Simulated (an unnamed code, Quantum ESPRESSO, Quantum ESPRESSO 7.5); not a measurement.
**The work function of Sc(0001), 4 layers, one monolayer of Pt on fcc sites, level by level**

Aim: the work function of each face of Sc(0001), 4 layers, one monolayer of Pt on fcc sites, and how it moves with functional, pseudopotentials and boundary condition.

Main program and level: Quantum ESPRESSO 7.5; plane-wave DFT, PBE, GBRV ultrasoft pseudopotentials (geometry and cross-check by the unnamed code with PAW datasets; geometry under PBE).

**1. Starting point**

The cell holds 5 atoms: 4 Sc and 1 Pt. Its edges and angles: a = 3.310 Å, b = 3.310 Å, c = 26.914 Å, α = 90.0°, β = 90.0°, γ = 60.0°. It derives from Sc. Vacuum lies along c.

**2. Relaxation with the unnamed code**

The geometry comes first, from a plane-wave PAW code, so that the later runs on this slab share one structure.

The input, input.yaml:

```yaml
crystal:
  lattice:
    - [3.31, 0.0, 0.0]
    - [1.655, 2.8665440865, 0.0]
    - [0.0, 0.0, 26.91421]
  atoms:
    - { symbol: Sc, position: [0.6666666667, 0.6666666667, 0.3083872794] }
    - { symbol: Sc, position: [0.0, 0.0, 0.406405018] }
    - { symbol: Sc, position: [0.6666666667, 0.6666666667, 0.5044227566] }
    - { symbol: Sc, position: [0.0, 0.0, 0.6024404952] }
    - { symbol: Pt, position: [0.3333333333, 0.3333333333, 0.6912370239] }
kpoints:
  mp_grid: { grid: [12, 12, 1] }
hamiltonian:
  xc: pbe
scf:
  occupations: { method: fermi_dirac, width: 0.1 }
  convergence: { dr2_threshold: 1.0e-08 }
efield:
  axis: 3
  dipole_correction: true
  ramp_position: 0.97
  ramp_width: 0.04
relax:
  f_tol: 0.01
  constraints: [{ sites: [0, 1] }]
output:
  write_potential: true
  write_density: true
  volumetric_format: npy
```

The run is started by

```sh
> dft run input.yaml --threads 4 --pin off --max-ram 8192MiB --backend cpu --events-out ev --progress --plain --runs-dir out
```

Numbers of over 12 decimals in the logs are rounded to 6 here.

Log:

```text
Engine: dft, aarch64-unknown-linux-gnu
Pseudopotentials: kind: paw
Pseudopotential: Sc, paw, valence charge 11, recommended cutoff 420 eV (normal), Sc.paw
Pseudopotential: Pt, paw, valence charge 18, recommended cutoff 420 eV (normal), Pt.paw
Functional definition: PBE
  parameter kappa = 0.804
  parameter beta = 0.066725
  exchange = pbe_x(kappa = kappa, mu = beta*pi^2/3)
  correlation = pbe_c(beta = beta)
Crystal: 5 atoms, lattice volume = 255.369 Å³
Basis set: ecut = 420 eV, 5069 PW (Γ), exchange–correlation on 48×48×360 points (8 copies of the dense FFT grid, shifted against one another)
Bands: 38, of which v1, the nominal top of the filled ones, is band 31 counted from 1 (30 counted from 0)
Symmetry: 6 space group operations
Space group: P3m1 (ITA 156), of the structure as read, at distance tolerance 6.3e-5 Å
k-points: 19 of 144 (time reversal used)
Non-local potential: Sc, projectors of the file, l = 0: 3, l = 1: 2, l = 2: 3, l = 3: 1
Non-local potential: Pt, projectors of the file, l = 0: 3, l = 1: 2, l = 2: 2, l = 3: 1
PAW form: soft (Blöchl's): semilocal exchange-correlation on the pseudo side does not see the compensation charge
PAW one-centre angular grid: Sc, 590 points (default); XC on 64 Gauss nodes
PAW one-centre angular grid: Pt, 590 points (default); XC on 64 Gauss nodes
Initial density: superposition of atomic densities (neutral atoms: chi_scale 0, normalization atom), corrected by the library's trained network
Initial wavefunctions: pseudopotential atomic-orbital guess
Functional: x = pbe(κ = 0.804, μ = 0.219515), c = pbe(β = 0.066725)
SCF iter   1: F=—  HF=-21065.211447 eV  |F-HF|=—  |Δ(HF+E_count)|=         —  Δρ=6.79e-3  dr2=3.35e0  ethr=1.77e-3  p=-0.055 e·Å  D=-3.93e-2 V/Å  ΔV_dip=1.06 eV  dr2_dipole=2.33e0  V_vac-E_F(+/−)=4.64/3.58 eV  ⟨swp⟩=8.2  Hψ=3014  notcnv=0
efield: sawtooth ramp at fractional position 0.9700 (set: `efield.ramp_position`, or a place that a band, a saddle search or an elastic batch's reference lends), width 0.0400; the density the first Hamiltonian is built on has a dipole p = -0.055 e·Å; the dipole correction subtracts the counter field D = -3.93e-2 V/Å, which shifts the + side's vacuum level by +1.06 eV against the − side's; the planar-averaged density in the ramp window peaks in size at 3.5e-5 e/Å³
preconditioner: auto → LDOS  [metal: Δε(μ)=0.029 eV  Ē_g=2.550 eV  σ=0.100 eV  W_gap=0.07  n_scr=18 (ndim 8)  ℏωp=10.9 eV  f_vac=0.472  D(μ)=9.05/eV (n_scr^D=86)  β→1.0]
SCF iter   2: F=—  HF=-21065.214460 eV  |F-HF|=—  |Δ(HF+E_count)|=   3.01e-3  Δρ=6.65e-3  dr2=1.12e0  ethr=1.77e-3  p=-0.100 e·Å  D=-7.07e-2 V/Å  ΔV_dip=1.90 eV  dr2_dipole=5.06e-1  V_vac-E_F(+/−)=5.49/3.58 eV  ⟨swp⟩=2.1  Hψ=1162  notcnv=0
SCF iter   3: F=—  HF=-21065.170599 eV  |F-HF|=—  |Δ(HF+E_count)|=   4.39e-2  Δρ=1.99e-3  dr2=8.04e-2  ethr=1.77e-3  p=-0.079 e·Å  D=-5.63e-2 V/Å  ΔV_dip=1.52 eV  dr2_dipole=2.49e-2  V_vac-E_F(+/−)=5.11/3.60 eV  ⟨swp⟩=1.4  Hψ=733  notcnv=0
SCF iter   4: F=—  HF=-21065.169720 eV  |F-HF|=—  |Δ(HF+E_count)|=   8.79e-4  Δρ=3.97e-4  dr2=1.51e-3  ethr=1.30e-4  p=-0.073 e·Å  D=-5.18e-2 V/Å  ΔV_dip=1.39 eV  dr2_dipole=2.89e-8  V_vac-E_F(+/−)=5.01/3.62 eV  ⟨swp⟩=2.0  Hψ=793  notcnv=0
SCF iter   5: F=—  HF=-21065.169822 eV  |F-HF|=—  |Δ(HF+E_count)|=   1.02e-4  Δρ=1.86e-4  dr2=3.17e-4  ethr=2.44e-6  p=-0.072 e·Å  D=-5.13e-2 V/Å  ΔV_dip=1.38 eV  dr2_dipole=1.49e-6  V_vac-E_F(+/−)=5.01/3.63 eV  ⟨swp⟩=2.2  Hψ=959  notcnv=0
SCF iter   6: F=—  HF=-21065.169818 eV  |F-HF|=—  |Δ(HF+E_count)|=   4.83e-6  Δρ=4.91e-5  dr2=1.51e-5  ethr=5.12e-7  p=-0.072 e·Å  D=-5.10e-2 V/Å  ΔV_dip=1.37 eV  dr2_dipole=5.26e-6  V_vac-E_F(+/−)=5.01/3.64 eV  ⟨swp⟩=2.0  Hψ=858  notcnv=0
SCF iter   7: F=—  HF=-21065.169802 eV  |F-HF|=—  |Δ(HF+E_count)|=   1.55e-5  Δρ=2.14e-5  dr2=3.92e-6  ethr=2.44e-8  p=-0.072 e·Å  D=-5.07e-2 V/Å  ΔV_dip=1.36 eV  dr2_dipole=8.48e-9  V_vac-E_F(+/−)=5.01/3.65 eV  ⟨swp⟩=2.3  Hψ=1044  notcnv=0
SCF iter   8: F=—  HF=-21065.169672 eV  |F-HF|=—  |Δ(HF+E_count)|=   1.30e-4  Δρ=1.03e-5  dr2=9.90e-7  ethr=6.32e-9  p=-0.072 e·Å  D=-5.07e-2 V/Å  ΔV_dip=1.36 eV  dr2_dipole=1.49e-7  V_vac-E_F(+/−)=5.01/3.65 eV  ⟨swp⟩=2.1  Hψ=966  notcnv=0
SCF iter   9: F=—  HF=-21065.169672 eV  |F-HF|=—  |Δ(HF+E_count)|=   4.39e-8  Δρ=3.56e-6  dr2=1.12e-7  ethr=1.60e-9  p=-0.071 e·Å  D=-5.06e-2 V/Å  ΔV_dip=1.36 eV  dr2_dipole=1.45e-8  V_vac-E_F(+/−)=5.01/3.65 eV  ⟨swp⟩=2.2  Hψ=957  notcnv=0
SCF iter  10: F=—  HF=-21065.169672 eV  |F-HF|=—  |Δ(HF+E_count)|=   1.38e-7  Δρ=1.83e-6  dr2=3.22e-8  ethr=1.81e-10  p=-0.071 e·Å  D=-5.06e-2 V/Å  ΔV_dip=1.36 eV  dr2_dipole=1.49e-9  V_vac-E_F(+/−)=5.01/3.65 eV  ⟨swp⟩=2.1  Hψ=1121  notcnv=0
SCF iter  11: F=-21065.169672 eV  HF=-21065.169672 eV  |F-HF|=9.47e-9  |Δ(HF+E_count)|=   1.59e-9  Δρ=6.21e-7  dr2=4.13e-9  ethr=1.61e-11  p=-0.071 e·Å  D=-5.06e-2 V/Å  ΔV_dip=1.36 eV  dr2_dipole=7.72e-10  V_vac-E_F(+/−)=5.01/3.65 eV  ⟨swp⟩=8.9  Hψ=4628  notcnv=0
SCF 1 converged in 11 iterations: F = -21065.169672 eV  dr2 = 4.13e-9
  greatest PAW one-centre occupation: 1.000 electrons in one spin orbital (limit 2), on the Pt atom at site 4 (counted from 0), in its partial waves of l = 0
relax step   1: F+E_penalty+E_count = -21065.16967176 eV  Δ(F+E_penalty+E_count) = +0.000e0 eV  max|allowed force component| = 2.032e0 eV/Å  Δτ_max = 0.0000 Å  (11 SCF iters, accepted)
Initial density: handed on by an earlier stage of this run
Initial wavefunctions: those handed on with the density
SCF iter   1: F=—  HF=-21065.903982 eV  |F-HF|=—  |Δ(HF+E_count)|=         —  Δρ=1.22e-2  dr2=2.55e0  ethr=3.10e-3  p=-0.071 e·Å  D=-5.06e-2 V/Å  ΔV_dip=1.36 eV  dr2_dipole=1.35e0  V_vac-E_F(+/−)=4.95/3.59 eV  ⟨swp⟩=4.2  Hψ=1773  notcnv=0
efield: sawtooth ramp at fractional position 0.9700 (set: `efield.ramp_position`, or a place that a band, a saddle search or an elastic batch's reference lends), width 0.0400; the density the first Hamiltonian is built on has a dipole p = -0.071 e·Å; the dipole correction subtracts the counter field D = -5.06e-2 V/Å, which shifts the + side's vacuum level by +1.36 eV against the − side's; the planar-averaged density in the ramp window peaks in size at 1.2e-6 e/Å³
preconditioner: auto → LDOS  [metal: Δε(μ)=0.019 eV  Ē_g=2.667 eV  σ=0.100 eV  W_gap=0.05  n_scr=18 (ndim 8)  ℏωp=10.9 eV  f_vac=0.480  D(μ)=9.03/eV (n_scr^D=86)  β→1.0]
[...]
SCF iter   9: F=—  HF=-21066.086674 eV  |F-HF|=—  |Δ(HF+E_count)|=   1.29e-4  Δρ=9.67e-6  dr2=6.34e-7  ethr=6.17e-9  p=-0.041 e·Å  D=-2.94e-2 V/Å  ΔV_dip=0.79 eV  dr2_dipole=1.05e-7  V_vac-E_F(+/−)=4.43/3.64 eV  ⟨swp⟩=2.0  Hψ=1033  notcnv=0
SCF iter  10: F=—  HF=-21066.086674 eV  |F-HF|=—  |Δ(HF+E_count)|=   1.75e-7  Δρ=2.67e-6  dr2=2.93e-8  ethr=1.02e-9  p=-0.041 e·Å  D=-2.94e-2 V/Å  ΔV_dip=0.79 eV  dr2_dipole=1.05e-11  V_vac-E_F(+/−)=4.43/3.64 eV  ⟨swp⟩=2.0  Hψ=859  notcnv=0
SCF iter  11: F=-21066.086674 eV  HF=-21066.086674 eV  |F-HF|=1.59e-9  |Δ(HF+E_count)|=   1.66e-8  Δρ=9.36e-7  dr2=8.50e-9  ethr=1.61e-11  p=-0.041 e·Å  D=-2.94e-2 V/Å  ΔV_dip=0.79 eV  dr2_dipole=1.67e-9  V_vac-E_F(+/−)=4.43/3.64 eV  ⟨swp⟩=9.4  Hψ=4738  notcnv=0
SCF 3 converged in 11 iterations: F = -21066.086674 eV  dr2 = 8.50e-9
relax step   3: F+E_penalty+E_count = -21066.08667397 eV  Δ(F+E_penalty+E_count) = -2.874e-1 eV  max|allowed force component| = 9.669e-2 eV/Å  Δτ_max = 0.1949 Å  (11 SCF iters, accepted)
[...]
relax step   4: F+E_penalty+E_count = -21066.09278592 eV  Δ(F+E_penalty+E_count) = -6.112e-3 eV  max|allowed force component| = 1.096e-1 eV/Å  Δτ_max = 0.1961 Å  (11 SCF iters, accepted)
[...]
relax step   5: F+E_penalty+E_count = -21066.09686237 eV  Δ(F+E_penalty+E_count) = -4.076e-3 eV  max|allowed force component| = 1.423e-2 eV/Å  Δτ_max = 0.0564 Å  (10 SCF iters, accepted)
SCF iter   1: F=—  HF=-21066.097832 eV  |F-HF|=—  |Δ(HF+E_count)|=         —  Δρ=1.05e-3  dr2=2.00e-2  ethr=3.06e-4  p=-0.044 e·Å  D=-3.10e-2 V/Å  ΔV_dip=0.83 eV  dr2_dipole=2.19e-6  V_vac-E_F(+/−)=4.47/3.64 eV  ⟨swp⟩=2.1  Hψ=1193  notcnv=0
efield: sawtooth ramp at fractional position 0.9700 (set: `efield.ramp_position`, or a place that a band, a saddle search or an elastic batch's reference lends), width 0.0400; the density the first Hamiltonian is built on has a dipole p = -0.044 e·Å; the dipole correction subtracts the counter field D = -3.10e-2 V/Å, which shifts the + side's vacuum level by +0.83 eV against the − side's; the planar-averaged density in the ramp window peaks in size at 9.1e-7 e/Å³
preconditioner: auto → LDOS  [metal: Δε(μ)=0.029 eV  Ē_g=3.018 eV  σ=0.100 eV  W_gap=0.07  n_scr=18 (ndim 8)  ℏωp=10.9 eV  f_vac=0.491  D(μ)=7.88/eV (n_scr^D=62)  β→1.0]
SCF iter   2: F=—  HF=-21066.097461 eV  |F-HF|=—  |Δ(HF+E_count)|=   3.71e-4  Δρ=7.66e-4  dr2=6.45e-3  ethr=3.23e-5  p=-0.044 e·Å  D=-3.13e-2 V/Å  ΔV_dip=0.84 eV  dr2_dipole=5.47e-4  V_vac-E_F(+/−)=4.48/3.64 eV  ⟨swp⟩=1.3  Hψ=886  notcnv=0
SCF iter   3: F=—  HF=-21066.097235 eV  |F-HF|=—  |Δ(HF+E_count)|=   2.27e-4  Δρ=3.29e-4  dr2=1.59e-3  ethr=1.04e-5  p=-0.042 e·Å  D=-3.00e-2 V/Å  ΔV_dip=0.81 eV  dr2_dipole=1.37e-4  V_vac-E_F(+/−)=4.45/3.64 eV  ⟨swp⟩=2.0  Hψ=899  notcnv=0
SCF iter   4: F=—  HF=-21066.097128 eV  |F-HF|=—  |Δ(HF+E_count)|=   1.07e-4  Δρ=8.25e-5  dr2=4.23e-5  ethr=2.56e-6  p=-0.044 e·Å  D=-3.09e-2 V/Å  ΔV_dip=0.83 eV  dr2_dipole=2.95e-6  V_vac-E_F(+/−)=4.48/3.64 eV  ⟨swp⟩=2.0  Hψ=881  notcnv=0
SCF iter   5: F=—  HF=-21066.097093 eV  |F-HF|=—  |Δ(HF+E_count)|=   3.51e-5  Δρ=2.25e-5  dr2=9.27e-6  ethr=6.82e-8  p=-0.043 e·Å  D=-3.07e-2 V/Å  ΔV_dip=0.83 eV  dr2_dipole=1.40e-8  V_vac-E_F(+/−)=4.47/3.64 eV  ⟨swp⟩=2.1  Hψ=939  notcnv=0
SCF iter   6: F=—  HF=-21066.096955 eV  |F-HF|=—  |Δ(HF+E_count)|=   1.37e-4  Δρ=9.41e-6  dr2=9.12e-7  ethr=1.50e-8  p=-0.043 e·Å  D=-3.07e-2 V/Å  ΔV_dip=0.83 eV  dr2_dipole=4.02e-9  V_vac-E_F(+/−)=4.47/3.64 eV  ⟨swp⟩=1.5  Hψ=736  notcnv=0
SCF iter   7: F=—  HF=-21066.096956 eV  |F-HF|=—  |Δ(HF+E_count)|=   1.52e-7  Δρ=2.71e-6  dr2=6.12e-8  ethr=1.47e-9  p=-0.043 e·Å  D=-3.07e-2 V/Å  ΔV_dip=0.83 eV  dr2_dipole=4.14e-9  V_vac-E_F(+/−)=4.47/3.64 eV  ⟨swp⟩=2.0  Hψ=954  notcnv=0
SCF iter   8: F=-21066.096956 eV  HF=-21066.096956 eV  |F-HF|=2.47e-10  |Δ(HF+E_count)|=   2.80e-8  Δρ=9.69e-7  dr2=6.41e-9  ethr=1.61e-11  p=-0.043 e·Å  D=-3.07e-2 V/Å  ΔV_dip=0.83 eV  dr2_dipole=3.42e-9  V_vac-E_F(+/−)=4.47/3.64 eV  ⟨swp⟩=8.9  Hψ=4509  notcnv=0
SCF 6 converged in 8 iterations: F = -21066.096956 eV  dr2 = 6.41e-9
relax step   6: F+E_penalty+E_count = -21066.09695554 eV  Δ(F+E_penalty+E_count) = -9.318e-5 eV  max|allowed force component| = 4.555e-3 eV/Å  Δτ_max = 0.0144 Å  (8 SCF iters, accepted)
NSCF: frozen V_eff on 19 k-points
the band table was solved once a step of the walk had ended and its energy, with any forces and stress, was formed, with the checks that follow a solve (3122 applications of the Hamiltonian). They found nothing against the state; the energy, forces and stress were not computed again (output.eigenvalues in the input reference)
WARN: The output density's exchange-correlation potential varies sharply where the density is thin. Do not read a vacuum level from v_tot or v_xc, or from such a field of the output density. On a cell that repeats whose density bears no net charge and no dipole along the vacuum's axis use v_es (v_loc + v_h of the components); under efield.dipole_correction with no amplitude use v_es + v_field, which holds any externa [...]
SCF converged after 8 iterations
Free energy (F): -21066.096956 eV
Harris-Foulkes:  -21066.096956 eV  (|F-HF|=2.47e-10)
Internal energy: -21065.843289 eV  (E = F + TS)
E sigma→0 (E₀):  -21065.970122 eV
Entropy (-TS):   -0.253667 eV (-50.733 meV/atom)
Fermi energy:    2.755351 eV
Dipole field:    D = -0.030650 V/Å  (p = -0.043255 e·Å, saw-weighted, corrected)
Work function:   Φ+ = 4.4708 eV   Φ− = 3.6459 eV
Levels:          The Fermi level and band energies are counted from a zero that moves with the ramp; work functions are not
--- Per-component energies (eV) ---
  E_band       = -1452.115747
  E_kinetic    = 1680.416643
  E_local      = -52724.665334  (includes V_loc(G=0)·N_el)
  E_nonlocal   = 534.030429
  E_hartree    = 25314.226392
  E_xc         = -676.861501
  E_vxc        = -816.181852  (∫ρ·V_xc dr)
  E_paw        = -13277.264166  (= ΣΔE_a)
  E_vpaw       = -755.666752  (= ΣTr[D̂ρ^β])
  E_aug_tail   = 0.000231  (compensation charges beyond the density's cutoff)
  E_efield     = 0.000663  (sawtooth field / dipole correction)
  E_vefield    = 1.489553  (∫n·V_field dr)
  E_ewald      = 18084.273354
  E_smearing   = -0.253667  (= −TS)
  E_closure    = -0.000000  (closes the sum)
  Σ components = -21066.096956   (vs F -21066.096956, Δ=0.00e0)
--- Forces (eV/Å), atoms counted from 1 ---
  atom   1  Sc     0.00000000     0.00000000     0.25479513
  atom   2  Sc    -0.00000000    -0.00000000    -0.25561033
  atom   3  Sc     0.00000000     0.00000000     0.00402860
  atom   4  Sc     0.00000000     0.00000000    -0.00455498
  atom   5  Pt    -0.00000000    -0.00000000     0.00131632
  max |Σ_I F_I| component: 2.53e-5 eV/Å
--- Band table (eV; the first three rows and the last of 19) ---
  k-point 0: bands = [... 27 lower, 0.3707, 0.4035, 1.7876, 2.8507, 3.3454, 3.5769, 4.1270, 4.1270, ... 3 higher]
  k-point 1: bands = [... 27 lower, 0.3885, 0.5485, 1.9123, 2.8644, 3.3122, 3.5984, 3.9752, 4.1660, ... 3 higher]
  k-point 2: bands = [... 27 lower, 0.4858, 0.8969, 2.1474, 2.8389, 3.2488, 3.6406, 3.7052, 3.9023, ... 3 higher]
  k-point 18: bands = [... 27 lower, 2.2897, 2.3658, 2.4122, 2.8313, 2.8359, 2.8587, 3.2327, 3.2456, ... 3 higher]
--- Relaxed structure (6 steps of the walk, 6 accepted, 0 SCFs on fresh bases) ---
  F+E_penalty+E_count = -21066.09695554 eV   max|allowed force component| = 4.555e-3 eV/Å
  atoms:
    - { symbol: Sc, position: [0.666667, 0.666667, 0.3083872794] }
    - { symbol: Sc, position: [-1.850371707762447e-17, -1.850371707762447e-17, 0.406405] }
    - { symbol: Sc, position: [0.666667, 0.666667, 0.502161] }
    - { symbol: Sc, position: [-1.8503717077624465e-17, -1.8503717077624484e-17, 0.608928] }
    - { symbol: Pt, position: [0.333333, 0.333333, 0.672189] }
```

Elapsed: 26 s, on 4 threads of Arm Neoverse V2, shared host; peak memory 0.61 GiB; 1.7 min of CPU time.

The steps of the relaxation:

```csv
step,energy less that of the first step (eV),largest force component (eV/Å)
1,0.0000,2.0320
2,-0.6296,1.5061
3,-0.9170,0.0967
4,-0.9231,0.1096
5,-0.9272,0.0142
6,-0.9273,0.0046
```

Forces are held to the 6 operations that the run works with; a distortion that breaks them can't arise in this run.

The atoms that moved most (Å):

```csv
atom,dx,dy,dz,length
Pt5,0.000,0.000,-0.513,0.513
Sc4,0.000,0.000,0.175,0.175
Sc3,0.000,0.000,-0.061,0.061
```

The relaxation lowers the energy by 185 meV an atom. Held were the atoms numbered 1 and 2; the forces quoted are those on the free ones.

This step gave:

```
free energy                     : -21066.0970 eV
energy at zero smearing         : -21065.9701 eV
smearing term TS                : 0.2537 eV
Fermi energy                    : 2.755 eV
symmetry operations             : 6
work function of the upper face : 4.471 eV
work function of the lower face : 3.646 eV
dipole along the normal         : -0.04325 e·Å
```

(Part 1 of 7 ends here.)

[Logs are printed without paths, hosts, clocks, repeated set-up lines and the standing remarks that a program may print on its own settings, such as how far it seeks lower states.]

[Hosts, paths, dates, database ids (printed as entryN), source tags and the programs' standing remarks are cut or masked in the printed files.]

[Maps of the electrostatic potential energy from the unnamed code leave out the sawtooth potential of an applied field or a dipole correction, so their vacuum need not be flat; planar profiles and work functions include it.]
